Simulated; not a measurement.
# Generalised stacking fault on (110) of a KCl-RbCl solid solution (80 atoms): a short ab initio trajectory, part 2 of 2

Aim: follow generalised stacking fault on (110) of a KCl-RbCl solid solution (80 atoms) for a short time with forces from DFT, then look at structure and electrons in the last frame.

Kohn-Sham DFT, PBE, PAW (set soft_2), plane waves.

The cell: 13 Rb, 40 Cl and 27 K. The host structure and its lattice constant were typed by rule, without a check against the phase diagram.

So far. Step 2 (Dynamics started at 600 K): Over the second half of 96 fs the temperature averages 261 K, rising from about 183 to 337 K (means over the first and last quarter of that half). The conserved energy stays within 0.048 meV/atom, peak to peak. From first frame to last Cl has the largest mean square displacement, 0.067 Å² at the end; the farthest move is 0.54 Å. The mean temperature of 261 K lies well off the 600 K of the input, so the thermostat hasn't yet brought the run to equilibrium.

**3. Local order late in the run**

The g(r) is a mean over the second half; what follows it is taken at the last frame.

Density 3.00 g/cm³, 24.80 Å³ an atom.

Mean of 14 frames. g(r), total and by pair (bins of 0.2 Å):

```csv
r (Å),total,Cl-Cl,Cl-K,Cl-Rb,K-K,K-Rb,Rb-Rb
2.60,0.01,0.00,0.04,0.00,0.00,0.00,0.00
2.80,0.34,0.00,0.93,0.13,0.00,0.00,0.00
3.00,2.72,0.00,6.23,3.80,0.00,0.00,0.00
3.20,3.12,0.13,5.71,6.79,0.35,0.07,0.00
3.40,2.19,1.78,2.37,3.54,0.77,2.21,1.61
3.60,1.89,3.44,0.33,0.51,3.58,3.50,1.62
3.80,1.29,2.33,0.06,0.21,2.71,2.27,3.84
4.00,0.50,0.86,0.13,0.09,0.65,1.09,1.09
4.20,0.11,0.13,0.08,0.06,0.39,0.00,0.00
4.40,0.04,0.13,0.00,0.00,0.08,0.00,0.00
4.60,0.09,0.24,0.00,0.00,0.15,0.13,0.00
4.80,0.38,0.67,0.00,0.00,0.85,0.96,0.31
5.00,1.17,2.12,0.00,0.00,2.22,2.96,2.33
5.20,1.54,3.52,0.01,0.03,2.75,2.29,3.16
5.40,0.90,1.51,0.05,0.16,1.79,2.03,2.23
5.60,0.40,0.34,0.48,0.27,0.51,0.45,0.06
5.80,1.11,0.26,2.00,2.04,0.21,0.05,0.22
6.00,2.61,0.63,4.44,4.97,0.64,0.61,0.26
6.20,2.47,1.21,3.76,3.58,1.19,1.55,0.45
6.40,1.30,1.23,1.30,1.19,1.07,2.05,0.35
6.60,0.49,0.64,0.37,0.42,0.37,0.76,0.28
6.80,0.17,0.17,0.20,0.11,0.14,0.19,0.07
7.00,0.15,0.26,0.12,0.04,0.19,0.14,0.04
7.20,0.27,0.46,0.02,0.04,0.40,0.66,1.02
7.40,0.69,1.28,0.10,0.15,1.63,0.52,2.62
7.60,0.55,0.41,0.70,0.73,0.49,0.31,0.28
7.80,1.27,0.51,2.02,1.83,0.67,0.79,0.08
```

Bonds by pair of elements; cutoffs follow the first minimum of g(r), held within bounds set by covalent radii, and pairs that aren't listed don't count as bonded:

```csv
pair A-B,cutoff (Å),bonds,mean length (Å),spread (Å),shortest (Å),B about A,A about B
Cl-K,3.77,210,3.15,0.16,2.77,5.25,7.78
Cl-Rb,4.08,104,3.25,0.198,2.86,2.6,8
```

How many atoms have how many bonded neighbours:

```csv
element,mean,7,8
Cl,7.85,6,34
K,7.78,6,21
Rb,8,0,13
```

Bond angles, per cent of each kind in bins of 5°:

```csv
angle (°),Cl-K-Cl,K-Cl-Rb,K-Cl-K,Cl-Rb-Cl,Rb-Cl-Rb
55–60,0.1,0.2,0.0,0.3,0.0
60–65,3.4,4.5,2.4,5.8,6.9
65–70,16.5,17.9,11.9,14.3,18.6
70–75,14.7,13.5,18.6,15.9,20.6
75–80,6.6,4.7,8.2,4.4,0.0
80–85,1.4,0.6,2.2,2.2,1.0
85–90,0.1,0.0,0.4,0.0,0.0
90–95,0.4,0.6,0.0,0.5,1.0
95–100,2.7,1.9,1.1,1.7,2.9
100–105,7.4,9.4,6.3,8.2,12.7
105–110,13.3,13.6,13.0,13.5,9.8
110–115,11.3,10.5,15.6,12.6,16.7
115–120,5.5,3.5,5.8,4.4,2.0
120–125,1.8,1.4,1.5,1.4,1.0
125–130,0.4,0.2,0.2,0.5,1.0
130–135,0.0,0.0,0.4,0.0,0.0
135–140,0.0,0.0,0.0,0.0,0.0
140–145,0.0,0.0,0.0,0.0,0.0
145–150,0.0,0.0,0.0,0.0,0.0
150–155,0.0,0.0,0.0,0.0,0.0
155–160,0.1,0.4,0.0,0.3,0.0
160–165,0.7,1.0,1.3,1.1,1.0
165–170,3.5,3.7,2.2,3.0,2.0
170–175,7.0,5.9,6.3,5.5,2.0
175–180,2.9,6.6,2.8,4.4,1.0
```

Bond angles (no mean is given where the spread exceeds 20°):

```csv
angle,count,mean (°),spread (°)
Cl-K-Cl,714,-,-
K-Cl-Rb,513,-,-
K-Cl-K,463,-,-
Cl-Rb-Cl,364,-,-
Rb-Cl-Rb,102,-,-
```

Bond length by coordination (bonds to H left out):

```csv
element,coordination,atoms,mean bond length (Å)
Cl,7,6,3.17
Cl,8,34,3.18
K,7,6,3.15
K,8,21,3.15
```

First main peaks of g(r), for some of the pairs, lie near 3.62 Å (Cl-Cl), 3.07 Å (Cl-K), 3.18 Å (Cl-Rb), 3.67 Å (K-K) and 3.54 Å (K-Rb). By these cutoffs 85 % of Cl atoms have 8, 78 % of K atoms have 8 and all Rb atoms have 8 bonded neighbours.

**4. Single point at the last frame**

The last frame is solved again with fuller output, to read the electronic structure of a thermally displaced geometry.

input.yaml

```yaml
crystal:
  lattice:
    - [7.3394, 0.0, 0.0]
    - [0.0, 10.37948, 0.0]
    - [2.75228, 0.0, 26.0487]
  atoms:
    - { symbol: Rb, position: [0.63361, 0.99786, 0.99017] }
    - { symbol: Cl, position: [0.22231, 0.00604, 0.10238] }
    - { symbol: K, position: [0.11076, 0.0021, 0.98201] }
    - { symbol: Cl, position: [0.74774, 0.96905, 0.10828] }
    [... 70 atom lines left out ...]
    - { symbol: K, position: [0.16816, 0.26517, 0.8875] }
    - { symbol: Cl, position: [0.37027, 0.26361, 0.98049] }
    - { symbol: K, position: [0.63092, 0.74593, 0.90079] }
    - { symbol: Cl, position: [0.85829, 0.73848, 0.99372] }
    - { symbol: Rb, position: [0.14941, 0.76228, 0.89551] }
    - { symbol: Cl, position: [0.35701, 0.7413, 0.99803] }
kpoints:
  mp_grid: { grid: [2, 1, 1] }
hamiltonian:
  xc: pbe
scf:
  occupations: { method: gaussian, width: 0.025 }
output:
  forces: true
  stress: true
  populations: true
  dos:
    method: { smearing: { sigma: 0.15 } }
    de: 0.1
    projected: { site_lists: { Cl: [Cl], K: [K], Rb: [Rb] } }
  eigenvalues: true
  write_density: true
  write_potential: true
  volumetric_format: npy
  elf: true
```

Launch:

```console
$ dft run input.yaml --threads 8 --pin off --max-ram 15872MiB --backend cpu --events-out ev --progress --plain --runs-dir out
```

Numbers of over 12 decimals in the logs are rounded to 6 here.

The log of the run:

```text
[...]
Crystal: 80 atoms, lattice volume = 1984.368 Å³
Basis set: ecut = 420 eV, 38797 PW (Γ), exchange–correlation on 100×144×360 points (8 copies of the dense FFT grid, shifted against one another)
Bands: 400, of which v1, the nominal top of the filled ones, is band 320 counted from 1 (319 counted from 0)
Symmetry: 1 space group operations
[...]
k-points: 2
[...]
SCF iter   1: F=—  HF=-127317.420547 eV  |F-HF|=—  |Δ(HF+E_count)|=         —  Δρ=5.20e-4  dr2=1.96e-2  ethr=1.77e-3  ⟨swp⟩=10.5  Hψ=4324  notcnv=0  defer=53
[...]
SCF iter   7: F=-127317.388446 eV  HF=-127317.388446 eV  |F-HF|=2.78e-9  |Δ(HF+E_count)|=   2.67e-8  Δρ=6.85e-7  dr2=8.88e-9  ethr=1.56e-11  ⟨swp⟩=19.0  Hψ=6531  notcnv=0
SCF 1 converged in 7 iterations: F = -127317.388446 eV  dr2 = 8.88e-9
[...]
SCF converged after 7 iterations
Free energy (F): -127317.388446 eV
[...]
Internal energy: -127317.388446 eV  (E = F + TS)
E sigma→0 (E₀):  -127317.388446 eV
Fermi energy:    6.500233 eV
[...]
--- Forces (eV/Å), atoms counted from 1 ---
  atom   1  Rb    -0.29005115     0.05595801     0.22926563
  atom   2  Cl     0.06813116    -0.11869095    -0.19585729
  atom   3  K      0.23102680    -0.04203847     0.54870103
  atom   4  Cl    -0.30863846     0.56476844    -0.36003102
  atom   5  K     -0.10359419    -0.20293020     0.06706497
  atom   6  Cl     0.19587156    -0.49799185    -0.51800316
  atom   7  K     -0.07349743     0.47165732     0.25237328
  atom   8  Cl    -0.22166112    -0.00301962    -0.45790240
  atom   9  K      0.04651687     0.18291879    -0.28115640
  atom  10  Cl     0.04214096    -0.66137216    -0.68941934
  atom  11  Rb     0.06894559     0.15373646    -0.24166999
  atom  12  Cl    -0.40696441    -0.25894814    -0.35400359
  atom  13  K      0.36097976    -0.25037650     0.11418683
  atom  14  Cl    -0.04999561     0.07422055    -0.77285165
[...]
atom  79  Rb    -0.01312404    -0.43132021    -0.02394486
  atom  80  Cl    -0.06128463     0.05590950     0.06703544
  max |Σ_I F_I| component: 3.20e-5 eV/Å
--- Stress (GPa, compression-positive) ---
        5.984823       0.247891       0.152399
        0.247891       5.771918       0.001378
        0.152399       0.001378       5.923176
  P = ⅓ Tr σ = 5.8933 GPa (58.933 kbar)
--- Band table (eV) ---
[...]
--- Löwdin populations: 80 sites ---
  site symbol       q [e]
     0     Rb      8.1915
     1     Cl      7.6996
     2      K      8.2471
[...]
79     Cl      7.7002
  spilling = 0.004537 (of n_electrons = 640.000000)
```

Elapsed: 43 s, on 8 threads of Arm Neoverse V2, shared host; peak memory 6.8 GiB; 5.5 min of CPU time.

The run gave:

```yaml
free_energy: -127317.3884 eV
free_energy_per_atom: -1591.4674 eV/atom
scf_cycles: 7
pressure: 5.893 GPa
r_m_s_force_component: 0.3155 eV/Å
longest_force: 1.049 eV/Å
fermi_energy: 6.5 eV
spacing_of_highest_filled_and_lowest_empty_level: 5.063 eV
spilling_of_the_projection: 0.004537
```

Neighbours are counted within 3.77 Å (Cl-K), 4.08 Å (Cl-Rb), the cutoffs taken from the dynamics.

Length of the force by element and coordination:

```csv
element,coordination,atoms,mean length of the force (eV/Å),spread,least,most
Cl,all,40,0.487,0.237,0.107,0.956
Cl,7,6,0.556,0.256,0.107,0.856
Cl,8,34,0.475,0.231,0.147,0.956
K,all,27,0.438,0.209,0.0905,0.915
K,7,6,0.438,0.175,0.237,0.677
K,8,21,0.438,0.218,0.0905,0.915
Rb,all,13,0.624,0.238,0.295,1.05
```

Löwdin charges by element and coordination (they lack the spilled electrons, 0.036 e an atom on average):

```csv
element,coordination,atoms,mean charge (e),spread,least,most
Cl,all,40,-0.699,0.0013,-0.702,-0.695
Cl,7,6,-0.701,6.0e-4,-0.702,-0.7
Cl,8,34,-0.699,0.0011,-0.701,-0.695
K,all,27,0.756,0.0058,0.745,0.766
K,7,6,0.761,0.0041,0.753,0.766
K,8,21,0.754,0.0054,0.745,0.764
Rb,all,13,0.804,0.0067,0.788,0.813
```

Density of states as counts of states in windows of 1 eV (from the Fermi level), total and the larger projections:

```csv
from (eV),to (eV),total,Cl p,Cl s,Rb p,K p
-18,-17,0.0,0.0,0.0,0.0,0.0
-17,-16,9.0,0.0,7.0,0.1,1.0
-16,-15,68.4,0.2,57.0,0.7,6.3
-15,-14,82.5,0.7,5.5,0.2,76.0
-14,-13,82.2,0.6,4.9,0.2,76.4
-13,-12,3.0,0.1,0.1,2.8,0.0
-12,-11,64.8,1.1,0.9,62.2,0.3
-11,-10,10.2,0.2,0.2,9.7,0.0
-10,-6,0.0,0.0,0.0,0.0,0.0
-6,-5,2.8,2.4,0.0,0.0,0.0
-5,-4,91.2,85.2,0.2,0.7,0.8
-4,-3,120.1,115.8,0.2,0.8,0.6
-3,-2,25.9,25.4,0.0,0.1,0.1
-2,2,0.0,0.0,0.0,0.0,0.0
2,3,1.2,0.0,0.2,0.0,0.0
3,4,22.3,0.5,0.7,0.0,0.0
4,5,71.3,1.6,1.4,0.1,0.1
```

The stored curve holds about 560 of the 640 electrons; the rest, give or take the few that broadening carries across the Fermi level, lie in deeper levels below its range.

The levels nearest the highest filled one (over half full), pooled over k-points and spins:

```csv
level less the highest filled one (eV),occupation
-0.148,2
-0.115,2
-0.0809,2
-0.0135,2
-0.0066,2
0,2
5.06,0
5.67,0
5.78,0
5.85,0
5.91,0
5.92,0
```

Electrostatic potential energy in the ca plane at fractional y = 0.740, with atoms of K and Cl and Rb within 0.2 Å of it. With pseudopotentials it is smooth inside the atoms' cores, unlike the true potential.

Ten even steps from '0' (-48 eV) to '9' (10 eV), each cell a mean:
```
99999998889997324899999999983003899999999975
99999975458999778999888999983002799999999731
99999862126899999998645799996224899999999720
99999862014899999997100489999778999999999831
99999974236899999996000279999999999877899975
65689987668999999997200379999999998633689999
20169999999999999998744689999999997410279999
10048999999999988899988899999999998410268999
31259999999999743589999999998679998632479999
76689999999999510169999999984226999876789999
99999999999999610159999999972003899998999986
99999987789999842379999999984114899999999841
99999863247999987899988889997547999999999830
99999851015899999999864368999999999888999851
99999852015899999999841127999999998656899986
56899975347999999999841026899999986200589999
11489998778999889999863237999999985000279999
00279999999997547999987678999999996100279999
10379999999994103899999899999889998522589999
55799999999984002799999999996447999877899999
```
Columns run along c (16.0 Å, from fractional 0.39 to 1.00 of the cell; values clipped at the 3rd and 97th percentile), rows up along a (7.3 Å). Atoms in or near the plane, at fractional coordinates: Cl at (0.39, 0.11), Cl at (0.40, 0.62), K at (0.50, 0.82), Cl at (0.59, 0.02), K at (0.50, 0.29), Cl at (0.61, 0.48), Cl at (0.80, 0.93), K at (0.70, 0.23), Cl at (0.80, 0.45), K at (0.90, 0.63), Cl at (0.99, 0.86), Cl at (0.00, 0.36).

ELF in the ca plane at fractional y = 0.740, with atoms of K and Cl and Rb within 0.2 Å of it. It is the smooth field of the valence electrons, not physical close to the nuclei.

Ten even steps from '0' (0.01) to '9' (0.87), each cell a mean:
```
99720798799200000039999820589884014773039999
89940499998102220049979950123321049998316999
69960169984047875128999950000000079999712688
89971014430389999514899820134320079889930133
99961000001699889831466301689874049999830000
98740000002899559961000004899998205898510012
44200011001799779951000016997799600243101467
00000367620389999721353016995489820000003799
32001799972048997315999513898899820000016999
87402999996003452149989831599999610000016996
99721898897100000179737961268886201221016997
89940699996001110179736971013431027886104899
49971279972047762049989961000000179999601589
79982014310489997204899720243210189889820135
99972000002899999610244102788861079889820000
98751000004998689840000016999995038999601443
44310001002898689950000048997998204786116898
00000156630599999830000038984799500121049999
21000599983169998501342017997899600000179978
86301799998114664115998304999998300100179956
```
Columns run along c (16.0 Å, from fractional 0.00 to 0.61 of the cell), rows up along a (7.3 Å). Atoms in or near the plane, at fractional coordinates: K at (0.11, 0.97), Cl at (0.20, 0.19), K at (0.10, 0.47), Cl at (0.20, 0.71), K at (0.30, 0.90), Cl at (0.39, 0.11), Rb at (0.29, 0.44), Cl at (0.40, 0.62), K at (0.50, 0.82), Cl at (0.59, 0.02), K at (0.50, 0.29), Cl at (0.61, 0.48).

Mean Löwdin charges: Cl -0.70, K +0.76, Rb +0.80 e (they miss 0.45 % of the electrons, so they add up to more than the cell's charge).

The surroundings of Cl4, which has 7 bonded neighbours where the commonest count for Cl is 8, nearest first, numbered as they follow in the input and with coordinates relative to it.

```csv
atom,x,y,z,distance (Å),bonds,Löwdin charge (e),Fx,Fy,Fz (eV/Å)
Cl4,0.00,0.00,0.00,0.00,7,-0.70,-0.31,0.56,-0.36
K17,1.62,-2.48,0.07,2.96,7,0.76,0.10,0.16,-0.65
K13,1.58,0.44,2.48,2.98,8,0.76,0.36,-0.25,0.11
K19,-2.04,-2.20,-0.09,3.00,7,0.76,0.01,-0.20,-0.12
K9,1.60,2.74,-0.02,3.18,7,0.76,0.05,0.18,-0.28
Rb15,-1.90,0.22,2.58,3.21,8,0.80,-0.36,0.26,-0.33
Rb1,-1.16,0.30,-3.08,3.30,8,0.81,-0.29,0.06,0.23
Cl20,-0.04,-2.44,2.47,3.47,8,-0.70,-0.16,0.12,-0.09
Cl2,3.47,0.38,-0.15,3.49,8,-0.70,0.07,-0.12,-0.20
Rb11,-2.04,2.84,-0.10,3.50,8,0.80,0.07,0.15,-0.24
```

The column of bonds counts only the pairs Cl-K within 3.77 Å, Cl-Rb within 4.08 Å; other neighbours, such as metal atoms beside each other in a compound, aren't counted, and periodic images can show an atom twice.

**5. Other settings**

Changed here: accuracy = "medium", kpoints.mp_grid.grid = [1, 1, 1] and scf.occupations.width = 0.15.

input.yaml, the sections that differ from step 4:

```yaml
kpoints:
  mp_grid: { grid: [1, 1, 1] }
scf:
  occupations: { method: gaussian, width: 0.15 }
output:
  forces: true
  stress: true
  populations: intrinsic
  dos:
    method: { smearing: { sigma: 0.15 } }
    de: 0.1
    projected: { site_lists: { Cl: [Cl], K: [K], Rb: [Rb] } }
  eigenvalues: true
accuracy: medium
# crystal, hamiltonian: as in step 4
```

The log of the run:

```text
[...]
Crystal: 80 atoms, lattice volume = 1984.368 Å³
Basis set: ecut = 420 eV, 38797 PW (Γ), exchange–correlation on 100×144×360 points (8 copies of the dense FFT grid, shifted against one another)
Bands: 400, of which v1, the nominal top of the filled ones, is band 320 counted from 1 (319 counted from 0)
Symmetry: 1 space group operations
[...]
k-points: 1
[...]
SCF iter   1: F=—  HF=-127314.429630 eV  |F-HF|=—  |Δ(HF+E_count)|=         —  Δρ=1.61e-3  dr2=6.83e-2  ethr=1.77e-3  ⟨swp⟩=13.0  Hψ=2577  notcnv=0
[...]
SCF iter   7: F=-127314.424728 eV  HF=-127314.424728 eV  |F-HF|=2.14e-9  |Δ(HF+E_count)|=   2.00e-7  Δρ=7.64e-7  dr2=1.47e-8  ethr=1.56e-11  ⟨swp⟩=14.0  Hψ=1779  notcnv=0
SCF 1 converged in 7 iterations: F = -127314.424728 eV  dr2 = 1.47e-8
[...]
SCF converged after 7 iterations
Free energy (F): -127314.424728 eV
[...]
Internal energy: -127314.424728 eV  (E = F + TS)
E sigma→0 (E₀):  -127314.424728 eV
Fermi energy:    6.526529 eV
[...]
--- Forces (eV/Å), atoms counted from 1 ---
  atom   1  Rb    -0.28581254     0.05307789     0.20289473
  atom   2  Cl     0.07626572    -0.00640173    -0.21929215
  atom   3  K      0.23282497    -0.03716105     0.52479051
  atom   4  Cl    -0.32119165     0.46693718    -0.30360631
  atom   5  K     -0.09972749    -0.19410457     0.05573188
  atom   6  Cl     0.20276042    -0.44205233    -0.48910639
  atom   7  K     -0.07057483     0.46127123     0.23781343
  atom   8  Cl    -0.23607916    -0.05167309    -0.43545509
  atom   9  K      0.04203334     0.17576045    -0.27400859
  atom  10  Cl     0.05612588    -0.60486464    -0.64167381
  atom  11  Rb     0.06761336     0.14373464    -0.22452713
  atom  12  Cl    -0.41585505    -0.28816549    -0.37199431
  atom  13  K      0.35648674    -0.24850108     0.10385482
  atom  14  Cl    -0.05343703    -0.01384633    -0.76509109
[...]
atom  79  Rb    -0.01355765    -0.42952388    -0.02489163
  atom  80  Cl    -0.05302846     0.06111894     0.08510625
  max |Σ_I F_I| component: 3.87e-5 eV/Å
--- Stress (GPa, compression-positive) ---
        7.817976       0.246527       0.145771
        0.246527       5.702079      -0.011592
        0.145771      -0.011592       5.649511
  P = ⅓ Tr σ = 6.3899 GPa (63.899 kbar)
--- Band table (eV) ---
[...]
--- intrinsic populations: 80 sites ---
  site symbol       q [e]
     0     Rb      8.1736
     1     Cl      7.7852
     2      K      8.2337
[...]
79     Cl      7.7860
  spilling = 0.000000 (of n_electrons = 640.000000)
```

Elapsed: 17 s, on 8 threads; peak memory 2.4 GiB; 2.1 min of CPU time.

Forces differ from those of the single point at the last frame by 38 meV/Å r.m.s., 12 % of their size; the energy by +37 meV/atom, the pressure by +0.50 GPa and the gap by -0.024 eV.

**6. Outcome**

```json
{
 "mean temperature, second half": "260.7 K",
 "temperature swing, second half": "61.59 K",
 "slope of the conserved energy against time, by least squares": "0.1844 meV/atom/ps",
 "free energy per atom": "-1591.4674 eV/atom",
 "density": "3 g/cm³",
 "pressure": "5.893 GPa",
 "r.m.s. force component": "0.3155 eV/Å",
 "gap (highest filled to lowest empty level)": "5.063 eV",
 "wall time of the 3 DFT runs": "5.9 min"
}
```

In words: Over the second half of 96 fs the temperature averages 261 K, rising from about 183 to 337 K (means over the first and last quarter of that half). The conserved energy stays within 0.048 meV/atom, peak to peak. The mean temperature of 261 K lies well off the 600 K of the input, so the thermostat hasn't yet brought the run to equilibrium. The run spans 0.10 ps, too short for its means to be equilibrium values. Counting bonds as in the table, 85 % of Cl atoms have 8, 78 % of K atoms have 8 and all Rb atoms have 8 bonded neighbours. The highest filled and lowest empty levels differ by 5.06 eV on the run's k-points; the mesh holds the band edges only if they fold onto it, so the gap at this level can be narrower or closed, while semilocal functionals tend to narrow gaps against experiment.

**Limits.** The dynamics ran on a 1×1×1 mesh and the single point on 2×1×1, so their forces and energies differ by that too. The pressure of 5.9 GPa is that of one thermal frame at a volume set beforehand, without the kinetic term.

[Logs are printed without paths, hosts, clocks, repeated set-up lines and the standing remarks that a program may print on its own settings, such as how far it seeks lower states.]

[Hosts, paths, dates, database ids (printed as entryN), source tags and the programs' standing remarks are cut or masked in the printed files.]
